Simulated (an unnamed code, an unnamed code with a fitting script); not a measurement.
# CdSe (Cadmoselite): converging an RPA energy, part 2 of 3

Aim: see which settings move the RPA energy of CdSe (Cadmoselite), and what they cost.

unnamed code; EXX+RPA on LDA, plane waves, norm-conserving pseudopotentials.

So far. Step 7 (Response cutoff, 3×3×2 mesh, cutoffs to 240 eV, 996 …): Extrapolated from these cutoffs, the correlation energy is -29.46 eV per atom (fit error 0.32); such a limit moves with the range of cutoffs.

The database entry behind the starting cell differs from later determinations by our own check (inner coordinate of an old entry), so it need not match the best structure at ambient conditions.

In doubt: RPA on norm-conserving files with a d shell is listed as unsure, so the values of those runs are not to be relied on.

## Step 8: Bands, 3×3×2 mesh, cutoffs to 160 eV, 46 empty bands

Contents of input.yaml:

```yaml
crystal:
  lattice:
    - [4.3, 0.0, 0.0]
    - [-2.15, 3.72390924, 0.0]
    - [0.0, 0.0, 7.02]
  atoms:
    - { symbol: Cd, position: [0.33333333, 0.66666667, 0.0] }
    - { symbol: Cd, position: [0.66666667, 0.33333333, 0.5] }
    - { symbol: Se, position: [0.33333333, 0.66666667, 0.385] }
    - { symbol: Se, position: [0.66666667, 0.33333333, 0.885] }
kpoints:
  mp_grid: { grid: [3, 3, 2] }
hamiltonian:
  xc: lda
  pseudopotentials: { kind: nc, xc_functional: pbe }
scf:
  occupations: { method: fixed }
  convergence: { dr2_threshold: 1.0e-09 }
output:
  rpa_energy:
    ecut_chi_ladder: [96, 112, 128, 144, 160]
    long_wavelength: optical_limit
    n_empty_bands: 46
basis:
  ecutwfc: 1170.089609
  xc_grid: 3
```

Started as:

```bash
$ dft run input.yaml --threads 8 --pin off --max-ram 18432MiB --backend cpu --events-out ev --progress --plain --runs-dir out
```

The program printed:

```text
[...]
Crystal: 4 atoms, lattice volume = 112.410 Å³
Basis set: ecut = 1170.089609 eV, 10173 PW (Γ), exchange–correlation on 144×144×240 points (27 copies of the dense FFT grid, shifted against one another)
Bands: 44, of which v1, the nominal top of the filled ones, is band 36 counted from 1 (35 counted from 0)
Symmetry: 12 space group operations
[...]
k-points: 6 of 18
[...]
( 0.0000,  0.3333,  0.0000)    0.56242     0.049914           0.037803   0.026318
    ( 0.0000,  0.3333,  0.5000)    0.71874     0.075821           0.055947   0.042236
    ( 0.3333,  0.3333,  0.0000)    0.97414     0.122438           0.085796   0.073882
    ( 0.3333,  0.3333,  0.5000)    1.07202     0.141296           0.096708   0.087919
  core–valence xc dropped  : E_EXX =    -14777.534616 eV   E_EXX+RPA =    -14882.329646 eV
  core–valence xc semilocal: E_EXX =    -15942.724954 eV   E_EXX+RPA =    -16047.519984 eV
[key lines of the parts left out:]
SCF converged after 10 iterations
Free energy (F): -16102.550158 eV
Fermi energy:    7.461257 eV
```

Wall time 42 s (8 threads of Arm Neoverse V2, shared host); peak memory 1.3 GiB; 5.2 min of CPU time.

This step gave:

| Item | Value |
| --- | --- |
| exact exchange energy | -1278.7251 eV |
| RPA correlation energy | -104.7950 eV |

Extrapolated from these cutoffs, the correlation energy is -26.20 eV per atom (fit error 0.43); such a limit moves with the range of cutoffs.

## Step 9: Bands, 3×3×2 mesh, cutoffs to 160 eV, 48 empty bands, volume +5 %

input.yaml: that of step 8 with these lines changed.

```diff
@@ -2,5 +2,5 @@
   lattice:
-    - [4.3, 0.0, 0.0]
-    - [-2.15, 3.72390924, 0.0]
-    - [0.0, 0.0, 7.02]
+    - [4.3705043343, 0.0, 0.0]
+    - [-2.1852521672, 3.7849677846, 0.0]
+    - [0.0, 0.0, 7.1351024248]
   atoms:
@@ -22,3 +22,3 @@
     long_wavelength: optical_limit
-    n_empty_bands: 46
+    n_empty_bands: 48
 basis:
```

The program printed:

```text
[...]
Crystal: 4 atoms, lattice volume = 118.030 Å³
Basis set: ecut = 1170.089609 eV, 10707 PW (Γ), exchange–correlation on 150×150×240 points (27 copies of the dense FFT grid, shifted against one another)
Bands: 44, of which v1, the nominal top of the filled ones, is band 36 counted from 1 (35 counted from 0)
Symmetry: 12 space group operations
[...]
k-points: 6 of 18
[...]
( 0.0000,  0.3333,  0.0000)    0.55335     0.049193           0.037524   0.025866
    ( 0.0000,  0.3333,  0.5000)    0.70715     0.074658           0.055561   0.041514
    ( 0.3333,  0.3333,  0.0000)    0.95842     0.120559           0.085242   0.072620
    ( 0.3333,  0.3333,  0.5000)    1.05472     0.139092           0.096191   0.086394
  core–valence xc dropped  : E_EXX =    -14777.564973 eV   E_EXX+RPA =    -14882.098315 eV
  core–valence xc semilocal: E_EXX =    -15942.732270 eV   E_EXX+RPA =    -16047.265613 eV
[key lines of the parts left out:]
SCF converged after 10 iterations
Free energy (F): -16102.449464 eV
Fermi energy:    6.759080 eV
```

It took 44 s on 8 threads; peak memory 1.4 GiB; 5.5 min of CPU time.

This step gave:

```
exact exchange energy  : -1277.5504 eV
RPA correlation energy : -104.5333 eV
```

Extrapolated from these cutoffs, the correlation energy is -26.13 eV per atom (fit error 0.45); such a limit moves with the range of cutoffs.

## Step 10: Bands, 3×3×2 mesh, cutoffs to 160 eV, 155 empty bands

input.yaml: that of step 9 with these lines changed.

```diff
@@ -2,5 +2,5 @@
   lattice:
-    - [4.3705043343, 0.0, 0.0]
-    - [-2.1852521672, 3.7849677846, 0.0]
-    - [0.0, 0.0, 7.1351024248]
+    - [4.3, 0.0, 0.0]
+    - [-2.15, 3.72390924, 0.0]
+    - [0.0, 0.0, 7.02]
   atoms:
@@ -22,3 +22,3 @@
     long_wavelength: optical_limit
-    n_empty_bands: 48
+    n_empty_bands: 155
 basis:
```

The program printed:

```text
[...]
Crystal: 4 atoms, lattice volume = 112.410 Å³
Basis set: ecut = 1170.089609 eV, 10173 PW (Γ), exchange–correlation on 144×144×240 points (27 copies of the dense FFT grid, shifted against one another)
Bands: 44, of which v1, the nominal top of the filled ones, is band 36 counted from 1 (35 counted from 0)
Symmetry: 12 space group operations
[...]
k-points: 6 of 18
[...]
( 0.0000,  0.3333,  0.0000)    0.56242     0.049914           0.044800   0.026367
    ( 0.0000,  0.3333,  0.5000)    0.71874     0.075821           0.067425   0.042316
    ( 0.3333,  0.3333,  0.0000)    0.97414     0.122438           0.106812   0.074025
    ( 0.3333,  0.3333,  0.5000)    1.07202     0.141296           0.122263   0.088089
  core–valence xc dropped  : E_EXX =    -14777.534616 eV   E_EXX+RPA =    -14881.832114 eV
  core–valence xc semilocal: E_EXX =    -15942.724954 eV   E_EXX+RPA =    -16047.022452 eV
[key lines of the parts left out:]
SCF converged after 10 iterations
Free energy (F): -16102.550158 eV
Fermi energy:    7.461257 eV
```

It took 69 s on 8 threads; peak memory 2.9 GiB; 8.6 min of CPU time.

This step gave:

- exact exchange energy: -1278.7251 eV
- RPA correlation energy: -104.2975 eV

Extrapolated from these cutoffs, the correlation energy is -26.07 eV per atom (fit error 0.44); such a limit moves with the range of cutoffs.

## Step 11: Bands, 3×3×2 mesh, cutoffs to 160 eV, 163 empty bands, volume +5 %

input.yaml: that of step 10 with these lines changed.

```diff
@@ -2,5 +2,5 @@
   lattice:
-    - [4.3, 0.0, 0.0]
-    - [-2.15, 3.72390924, 0.0]
-    - [0.0, 0.0, 7.02]
+    - [4.3705043343, 0.0, 0.0]
+    - [-2.1852521672, 3.7849677846, 0.0]
+    - [0.0, 0.0, 7.1351024248]
   atoms:
@@ -22,3 +22,3 @@
     long_wavelength: optical_limit
-    n_empty_bands: 155
+    n_empty_bands: 163
 basis:
```

The program printed:

```text
[...]
Crystal: 4 atoms, lattice volume = 118.030 Å³
Basis set: ecut = 1170.089609 eV, 10707 PW (Γ), exchange–correlation on 150×150×240 points (27 copies of the dense FFT grid, shifted against one another)
Bands: 44, of which v1, the nominal top of the filled ones, is band 36 counted from 1 (35 counted from 0)
Symmetry: 12 space group operations
[...]
k-points: 6 of 18
[...]
( 0.0000,  0.3333,  0.0000)    0.55335     0.049193           0.044280   0.025911
    ( 0.0000,  0.3333,  0.5000)    0.70715     0.074658           0.066596   0.041585
    ( 0.3333,  0.3333,  0.0000)    0.95842     0.120559           0.105558   0.072748
    ( 0.3333,  0.3333,  0.5000)    1.05472     0.139092           0.120829   0.086545
  core–valence xc dropped  : E_EXX =    -14777.564973 eV   E_EXX+RPA =    -14881.657218 eV
  core–valence xc semilocal: E_EXX =    -15942.732270 eV   E_EXX+RPA =    -16046.824515 eV
[key lines of the parts left out:]
SCF converged after 10 iterations
Free energy (F): -16102.449464 eV
Fermi energy:    6.759080 eV
```

Wall time 75 s (8 threads); peak memory 3.1 GiB.

Numbers from this step:

* exact exchange energy: -1277.5504 eV
* RPA correlation energy: -104.0922 eV

Extrapolated from these cutoffs, the correlation energy is -26.02 eV per atom (fit error 0.45); such a limit moves with the range of cutoffs.

## Step 12: k mesh, 2×2×1 mesh, cutoffs to 160 eV, 516 empty bands

input.yaml, the sections that differ from step 11:

```yaml
crystal:
  lattice:
    - [4.3, 0.0, 0.0]
    - [-2.15, 3.72390924, 0.0]
    - [0.0, 0.0, 7.02]
  atoms:
    - { symbol: Cd, position: [0.33333333, 0.66666667, 0.0] }
    - { symbol: Cd, position: [0.66666667, 0.33333333, 0.5] }
    - { symbol: Se, position: [0.33333333, 0.66666667, 0.385] }
    - { symbol: Se, position: [0.66666667, 0.33333333, 0.885] }
kpoints:
  mp_grid: { grid: [2, 2, 1] }
output:
  rpa_energy:
    ecut_chi_ladder: [96, 112, 128, 144, 160]
    long_wavelength: optical_limit
    n_empty_bands: 516
# hamiltonian, scf, basis: as in step 11
```

The program printed:

```text
[...]
Crystal: 4 atoms, lattice volume = 112.410 Å³
Basis set: ecut = 1170.089609 eV, 10173 PW (Γ), exchange–correlation on 144×144×240 points (27 copies of the dense FFT grid, shifted against one another)
Bands: 44, of which v1, the nominal top of the filled ones, is band 36 counted from 1 (35 counted from 0)
Symmetry: 12 space group operations
[...]
k-points: 2 of 4
[...]
144.00      427.8            141.08        -82.283078
                  160.00      509.2            158.48        -87.080388
  E_c(E_cut→∞)            =      -104.284740 ± 1.873587 eV  (E_cut^-3/2 fit over 5 rungs)
[...]
( 0.0000,  0.5000,  0.0000)    0.84363     0.096240           0.091443   0.056289
  core–valence xc dropped  : E_EXX =    -14777.428019 eV   E_EXX+RPA =    -14881.712759 eV
  core–valence xc semilocal: E_EXX =    -15942.590077 eV   E_EXX+RPA =    -16046.874817 eV
[key lines of the parts left out:]
SCF converged after 10 iterations
Free energy (F): -16101.704842 eV
Fermi energy:    7.559188 eV
```

Run time: 23 s. Hardware: 8 threads; peak memory 2.2 GiB.

This step gave:

```yaml
exact_exchange_energy: -1279.8218 eV
rpa_correlation_energy: -104.2847 eV
```

Extrapolated from these cutoffs, the correlation energy is -26.07 eV per atom (fit error 0.47); such a limit moves with the range of cutoffs.

## Step 13: k mesh, 2×2×1 mesh, cutoffs to 160 eV, 542 empty bands, volume +5 %

input.yaml: that of step 12 with these lines changed.

```diff
@@ -2,5 +2,5 @@
   lattice:
-    - [4.3, 0.0, 0.0]
-    - [-2.15, 3.72390924, 0.0]
-    - [0.0, 0.0, 7.02]
+    - [4.3705043343, 0.0, 0.0]
+    - [-2.1852521672, 3.7849677846, 0.0]
+    - [0.0, 0.0, 7.1351024248]
   atoms:
@@ -22,3 +22,3 @@
     long_wavelength: optical_limit
-    n_empty_bands: 516
+    n_empty_bands: 542
 basis:
```

The program printed:

```text
[...]
Crystal: 4 atoms, lattice volume = 118.030 Å³
Basis set: ecut = 1170.089609 eV, 10707 PW (Γ), exchange–correlation on 150×150×240 points (27 copies of the dense FFT grid, shifted against one another)
Bands: 44, of which v1, the nominal top of the filled ones, is band 36 counted from 1 (35 counted from 0)
Symmetry: 12 space group operations
[...]
k-points: 2 of 4
[...]
144.00      460.8            143.51        -82.910038
                  160.00      533.2            158.19        -86.920653
  E_c(E_cut→∞)            =      -104.093446 ± 1.873414 eV  (E_cut^-3/2 fit over 5 rungs)
[...]
( 0.0000,  0.5000,  0.0000)    0.83002     0.094882           0.090213   0.055337
  core–valence xc dropped  : E_EXX =    -14777.443019 eV   E_EXX+RPA =    -14881.536465 eV
  core–valence xc semilocal: E_EXX =    -15942.584169 eV   E_EXX+RPA =    -16046.677616 eV
[key lines of the parts left out:]
SCF converged after 10 iterations
Free energy (F): -16101.627385 eV
Fermi energy:    6.857039 eV
```

Wall time 25 s (8 threads); peak memory 2.4 GiB.

Numbers from this step:

```
exact exchange energy  : -1278.5990 eV
RPA correlation energy : -104.0934 eV
```

Extrapolated from these cutoffs, the correlation energy is -26.02 eV per atom (fit error 0.47); such a limit moves with the range of cutoffs.

## Step 14: k mesh, 4×4×2 mesh, cutoffs to 160 eV, 516 empty bands

input.yaml, the sections that differ from step 13:

```yaml
crystal:
  lattice:
    - [4.3, 0.0, 0.0]
    - [-2.15, 3.72390924, 0.0]
    - [0.0, 0.0, 7.02]
  atoms:
    - { symbol: Cd, position: [0.33333333, 0.66666667, 0.0] }
    - { symbol: Cd, position: [0.66666667, 0.33333333, 0.5] }
    - { symbol: Se, position: [0.33333333, 0.66666667, 0.385] }
    - { symbol: Se, position: [0.66666667, 0.33333333, 0.885] }
kpoints:
  mp_grid: { grid: [4, 4, 2] }
output:
  rpa_energy:
    ecut_chi_ladder: [96, 112, 128, 144, 160]
    long_wavelength: optical_limit
    n_empty_bands: 516
# hamiltonian, scf, basis: as in step 13
```

The program printed:

```text
[...]
Crystal: 4 atoms, lattice volume = 112.410 Å³
Basis set: ecut = 1170.089609 eV, 10173 PW (Γ), exchange–correlation on 144×144×240 points (27 copies of the dense FFT grid, shifted against one another)
Bands: 44, of which v1, the nominal top of the filled ones, is band 36 counted from 1 (35 counted from 0)
Symmetry: 12 space group operations
[...]
k-points: 8 of 32
[...]
( 0.0000,  0.2500,  0.5000)    0.61498     0.058981           0.056423   0.031504
    ( 0.2500,  0.2500,  0.0000)    0.73060     0.078151           0.074539   0.043576
    ( 0.0000,  0.5000,  0.0000)    0.84363     0.097539           0.092714   0.056627
    ( 0.2500,  0.2500,  0.5000)    0.85677     0.100865           0.095886   0.058851
  core–valence xc dropped  : E_EXX =    -14777.546553 eV   E_EXX+RPA =    -14881.513955 eV
  core–valence xc semilocal: E_EXX =    -15942.744366 eV   E_EXX+RPA =    -16046.711768 eV
[key lines of the parts left out:]
SCF converged after 10 iterations
Free energy (F): -16102.728363 eV
Fermi energy:    7.425193 eV
```

Run time: 5.9 min. Hardware: 8 threads; peak memory 11 GiB; 44 min of CPU time.

This step gave:

```
exact exchange energy  : -1278.3937 eV
RPA correlation energy : -103.9674 eV
```

Extrapolated from these cutoffs, the correlation energy is -25.99 eV per atom (fit error 0.44); such a limit moves with the range of cutoffs.

## Step 15: k mesh, 4×4×2 mesh, cutoffs to 160 eV, 542 empty bands, volume +5 %

input.yaml: that of step 14 with these lines changed.

```diff
@@ -2,5 +2,5 @@
   lattice:
-    - [4.3, 0.0, 0.0]
-    - [-2.15, 3.72390924, 0.0]
-    - [0.0, 0.0, 7.02]
+    - [4.3705043343, 0.0, 0.0]
+    - [-2.1852521672, 3.7849677846, 0.0]
+    - [0.0, 0.0, 7.1351024248]
   atoms:
@@ -22,3 +22,3 @@
     long_wavelength: optical_limit
-    n_empty_bands: 516
+    n_empty_bands: 542
 basis:
```

The program printed:

```text
[...]
Crystal: 4 atoms, lattice volume = 118.030 Å³
Basis set: ecut = 1170.089609 eV, 10707 PW (Γ), exchange–correlation on 150×150×240 points (27 copies of the dense FFT grid, shifted against one another)
Bands: 44, of which v1, the nominal top of the filled ones, is band 36 counted from 1 (35 counted from 0)
Symmetry: 12 space group operations
[...]
k-points: 8 of 32
[...]
( 0.0000,  0.2500,  0.5000)    0.60506     0.058060           0.055594   0.030954
    ( 0.2500,  0.2500,  0.0000)    0.71882     0.076957           0.073475   0.042820
    ( 0.0000,  0.5000,  0.0000)    0.83002     0.096014           0.091363   0.055649
    ( 0.2500,  0.2500,  0.5000)    0.84295     0.099290           0.094489   0.057833
  core–valence xc dropped  : E_EXX =    -14777.576261 eV   E_EXX+RPA =    -14881.329268 eV
  core–valence xc semilocal: E_EXX =    -15942.750548 eV   E_EXX+RPA =    -16046.503555 eV
[key lines of the parts left out:]
SCF converged after 10 iterations
Free energy (F): -16102.616705 eV
Fermi energy:    6.723428 eV
```

It took 6.8 min on 8 threads; peak memory 12 GiB.

Numbers from this step:

```yaml
exact_exchange_energy: -1277.2363 eV
rpa_correlation_energy: -103.7530 eV
```

Extrapolated from these cutoffs, the correlation energy is -25.94 eV per atom (fit error 0.45); such a limit moves with the range of cutoffs.

## Step 16: Long-wave term, 3×3×2 mesh, cutoffs to 160 eV, 516 empty bands

input.yaml, the sections that differ from step 15:

```yaml
crystal:
  lattice:
    - [4.3, 0.0, 0.0]
    - [-2.15, 3.72390924, 0.0]
    - [0.0, 0.0, 7.02]
  atoms:
    - { symbol: Cd, position: [0.33333333, 0.66666667, 0.0] }
    - { symbol: Cd, position: [0.66666667, 0.33333333, 0.5] }
    - { symbol: Se, position: [0.33333333, 0.66666667, 0.385] }
    - { symbol: Se, position: [0.66666667, 0.33333333, 0.885] }
kpoints:
  mp_grid: { grid: [3, 3, 2] }
output:
  rpa_energy:
    ecut_chi_ladder: [96, 112, 128, 144, 160]
    long_wavelength: neglected
    n_empty_bands: 516
# hamiltonian, scf, basis: as in step 15
```

The program printed:

```text
[...]
Crystal: 4 atoms, lattice volume = 112.410 Å³
Basis set: ecut = 1170.089609 eV, 10173 PW (Γ), exchange–correlation on 144×144×240 points (27 copies of the dense FFT grid, shifted against one another)
Bands: 44, of which v1, the nominal top of the filled ones, is band 36 counted from 1 (35 counted from 0)
Symmetry: 12 space group operations
[...]
k-points: 6 of 18
[...]
( 0.0000,  0.3333,  0.0000)    0.56242     0.049914           0.047770   0.026371
    ( 0.0000,  0.3333,  0.5000)    0.71874     0.075821           0.072320   0.042321
    ( 0.3333,  0.3333,  0.0000)    0.97414     0.122438           0.115970   0.074034
    ( 0.3333,  0.3333,  0.5000)    1.07202     0.141296           0.133455   0.088099
  core–valence xc dropped  : E_EXX =    -14778.126183 eV   E_EXX+RPA =    -14881.830161 eV
  core–valence xc semilocal: E_EXX =    -15943.316520 eV   E_EXX+RPA =    -16047.020498 eV
[key lines of the parts left out:]
SCF converged after 10 iterations
Free energy (F): -16102.550158 eV
Fermi energy:    7.461257 eV
```

It took 3 min on 8 threads; peak memory 10 GiB; 23 min of CPU time.

This step gave:

```
exact exchange energy  : -1279.3166 eV
RPA correlation energy : -103.7040 eV
```

Extrapolated from these cutoffs, the correlation energy is -25.93 eV per atom (fit error 0.44); such a limit moves with the range of cutoffs.

## Step 17: Long-wave term, 3×3×2 mesh, cutoffs to 160 eV, 542 empty bands, volume +5 %

input.yaml: that of step 16 with these lines changed.

```diff
@@ -2,5 +2,5 @@
   lattice:
-    - [4.3, 0.0, 0.0]
-    - [-2.15, 3.72390924, 0.0]
-    - [0.0, 0.0, 7.02]
+    - [4.3705043343, 0.0, 0.0]
+    - [-2.1852521672, 3.7849677846, 0.0]
+    - [0.0, 0.0, 7.1351024248]
   atoms:
@@ -22,3 +22,3 @@
     long_wavelength: neglected
-    n_empty_bands: 516
+    n_empty_bands: 542
 basis:
```

The program printed:

```text
[...]
Crystal: 4 atoms, lattice volume = 118.030 Å³
Basis set: ecut = 1170.089609 eV, 10707 PW (Γ), exchange–correlation on 150×150×240 points (27 copies of the dense FFT grid, shifted against one another)
Bands: 44, of which v1, the nominal top of the filled ones, is band 36 counted from 1 (35 counted from 0)
Symmetry: 12 space group operations
[...]
k-points: 6 of 18
[...]
( 0.0000,  0.3333,  0.0000)    0.55335     0.049193           0.047133   0.025914
    ( 0.0000,  0.3333,  0.5000)    0.70715     0.074658           0.071281   0.041590
    ( 0.3333,  0.3333,  0.0000)    0.95842     0.120559           0.114341   0.072756
    ( 0.3333,  0.3333,  0.5000)    1.05472     0.139092           0.131544   0.086556
  core–valence xc dropped  : E_EXX =    -14778.138980 eV   E_EXX+RPA =    -14881.634813 eV
  core–valence xc semilocal: E_EXX =    -15943.306277 eV   E_EXX+RPA =    -16046.802110 eV
[key lines of the parts left out:]
SCF converged after 10 iterations
Free energy (F): -16102.449464 eV
Fermi energy:    6.759080 eV
```

Wall time 3.1 min (8 threads); peak memory 11 GiB; 24 min of CPU time.

Numbers from this step:

| Quantity | Value |
| --- | --- |
| exact exchange energy | -1278.1244 eV |
| RPA correlation energy | -103.4958 eV |

Extrapolated from these cutoffs, the correlation energy is -25.87 eV per atom (fit error 0.45); such a limit moves with the range of cutoffs.

(Part 2 of 3 ends here.)

[Paths, hosts, dates, memory and timing lines, banners, echoed tables and standing remarks are left out of the program output.]

[Logs are printed without paths, hosts, clocks, repeated set-up lines and the standing remarks that a program may print on its own settings, such as how far it seeks lower states.]

[Runs of the session that timed out or met a known fault of the program may be left out.]

[Hosts, paths, dates, database ids (printed as entryN), source tags and the programs' standing remarks are cut or masked in the printed files.]
